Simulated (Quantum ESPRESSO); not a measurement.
# How a distortion at fixed volume moves the moments of FeCo

Aim: follow moments and order energies of FeCo with a distortion at fixed volume.

Main program and level: Quantum ESPRESSO 7.5; PBE; plane waves with GBRV 1.5 PBE potentials, no spin-orbit coupling.

This is a report of a sequence of runs, with most program output left out.

## (1) The structure

The structure is cubic, space group Pm-3m (No. 221). Conventional cell: a = 2.857 Å, b = 2.857 Å, c = 2.857 Å, α = 90.00°, β = 90.00°, γ = 90.00°. Nearest to Fe lie 8 Co at 2.47 Å. Nearest to Co lie 8 Fe at 2.47 Å. Farther neighbours are not listed.

The lattice constants were typed from memory of published values and not checked against a source.

## (2) Factor along z 0.8973, ferro ++

Lengths along Cartesian z scale by the factor and those normal to it by its inverse root. Atoms keep their fractional places. Seeded atoms are those given a starting moment.

File pw.in:

```
&CONTROL
  calculation = 'scf'
  prefix = 'pwscf'
  outdir = './tmp'
  pseudo_dir = './pseudo'
  disk_io = 'nowf'
  tprnfor = .true.
  tstress = .true.
/
&SYSTEM
  ibrav = 0
  celldm(1) = 8
  nat = 2
  ntyp = 2
  ecutwfc = 40
  ecutrho = 280
  nbnd = 26
  occupations = 'smearing'
  smearing = 'fd'
  degauss = 0.00367493
  nspin = 2
  starting_magnetization(1) = 0.175
  starting_magnetization(2) = 0.1176
/
&ELECTRONS
  conv_thr = 4d-09
  electron_maxstep = 150
  mixing_beta = 0.3
/
ATOMIC_SPECIES
Fe     55.8450 fe_pbe_v1.5.uspp.F.UPF
Co     58.9332 co_pbe_v1.2.uspp.F.UPF
CELL_PARAMETERS alat
   0.7124432671036    0.0000000000000    0.0000000000000
   0.0000000000000    0.7124432671036    0.0000000000000
   0.0000000000000    0.0000000000000    0.6055594532372
ATOMIC_POSITIONS crystal
Fe      0.0000000000    0.0000000000    0.0000000000
Co      0.5000000000    0.5000000000    0.5000000000
K_POINTS automatic
14 14 14 0 0 0
```

The run is started by

```console
$ OMP_NUM_THREADS=1 mpirun -n 4 pw.x -nk 4 -in pw.in > pw.out
```

It took 1.8 min on 4 MPI ranks of Intel Xeon at 2.70GHz, shared host; peak memory 0.43 GiB; 7.2 min of CPU time.

Spin moment in the atom's sphere by atom:

```csv
atom,spin moment in the atom's sphere (μB)
Fe1,2.78
Co2,1.80
```

Numbers from this step:

```yaml
smearing_term_ts: 0.01248 eV
pressure: -1.453 GPa
magnetization: 4.457 μB
absolute_magnetization: 4.748 μB
final_state: ferromagnetic
```

## (3) Factor along z 0.8973, no spin polarisation

pw.in, as its differences from that of step 2:

```diff
@@ -16,3 +16,3 @@
   ecutrho = 280
-  nbnd = 26
+  nbnd = 24
   occupations = 'smearing'
@@ -20,5 +20,2 @@
   degauss = 0.00367493
-  nspin = 2
-  starting_magnetization(1) = 0.175
-  starting_magnetization(2) = 0.1176
 /
```

It took 40 s on 4 MPI ranks; peak memory 0.33 GiB.

Read from the output:

* smearing term TS: 0.05889 eV
* pressure: -20.93 GPa
* final state: non-magnetic (no spin polarisation)

## (4) Factor along z 1.2811, ferro ++

pw.in, as its differences from that of step 3:

```diff
@@ -16,3 +16,3 @@
   ecutrho = 280
-  nbnd = 24
+  nbnd = 26
   occupations = 'smearing'
@@ -20,2 +20,5 @@
   degauss = 0.00367493
+  nspin = 2
+  starting_magnetization(1) = 0.175
+  starting_magnetization(2) = 0.1176
 /
@@ -30,5 +33,5 @@
 CELL_PARAMETERS alat
-   0.7124432671036    0.0000000000000    0.0000000000000
-   0.0000000000000    0.7124432671036    0.0000000000000
-   0.0000000000000    0.0000000000000    0.6055594532372
+   0.5962489192237    0.0000000000000    0.0000000000000
+   0.0000000000000    0.5962489192237    0.0000000000000
+   0.0000000000000    0.0000000000000    0.8645739613754
 ATOMIC_POSITIONS crystal
```

The job ended after 58 s (4 MPI ranks; peak memory 0.43 GiB; 3.8 min of CPU time).

This step gave:

| Quantity | Value |
| --- | --- |
| smearing term TS | 0.01842 eV |
| pressure | -4.436 GPa |
| magnetization | 4.215 μB |
| absolute magnetization | 4.522 μB |
| final state | ferromagnetic |
| largest moment | 2.628 μB |

## (5) The series

The runs not shown differ from these in the moved quantity alone.

States, by row:

```csv
tetragonal,ferro ++,no spin polarisation
0.8973,ferromagnetic,non-magnetic
0.9459,ferromagnetic,non-magnetic
1,ferromagnetic,non-magnetic
1.046,ferromagnetic,non-magnetic
1.091,ferromagnetic,non-magnetic
1.135,ferromagnetic,non-magnetic
1.179,ferromagnetic,non-magnetic
1.222,ferromagnetic,non-magnetic
1.26,ferromagnetic,non-magnetic
1.281,ferromagnetic,non-magnetic
```

Largest site moment, ferro ++ against tetragonal:

```csv
tetragonal (factor),"largest site moment, ferro ++ (μB)"
0.897,2.78
0.946,2.82
1.000,2.84
1.046,2.84
1.091,2.80
1.135,2.77
1.179,2.74
1.222,2.69
1.260,2.64
1.281,2.63
```

The energy less that of the parallel start, no spin polarisation by tetragonal:

```csv
tetragonal (factor),"energy less that of the parallel start, no spin polarisation (meV a seeded atom)"
0.897,524
0.946,610
1.000,657
1.046,622
1.091,536
1.135,441
1.179,363
1.222,310
1.260,287
1.281,283
```

Energy over the lowest against tetragonal; values in meV an atom:

```csv
tetragonal (factor),ferro ++,no spin polarisation
0.897,81.8,606
0.946,22.2,632
1.000,0,657
1.046,11.5,633
1.091,39.5,575
1.135,69.6,510
1.179,92.8,456
1.222,109,420
1.260,118,405
1.281,122,405
```

## (6) Results

```yaml
moment_parallel_start: 2.63 to 2.84 μB
states_met_from_these_starts: ferromagnetic
```

The moment of the parallel start goes from 2.78 μB at 0.8973 to 2.63 μB at 1.2811, by way of 2.84 μB. The net moment of the cell goes from 4.46 to 4.21 μB. The radius of the spheres follows the nearest distance, so part of the change of the site moments is the spheres'. Only a parallel start was run beside the spinless one, so opposed or spiral orders, which may lie lower, are not probed.

[Logs and program files are shortened in this print: banners, set-up blocks, solver, clock and traceback lines can be left out without a mark of their own.]

[Logs are printed without paths, hosts, clocks, repeated set-up lines and the standing remarks that a program may print on its own settings, such as how far it seeks lower states.]

[Hosts, paths, dates, database ids (printed as entryN), source tags and the programs' standing remarks are cut or masked in the printed files.]

[Where a cell is said to come from a database of computed structures, the database is the Materials Project.]
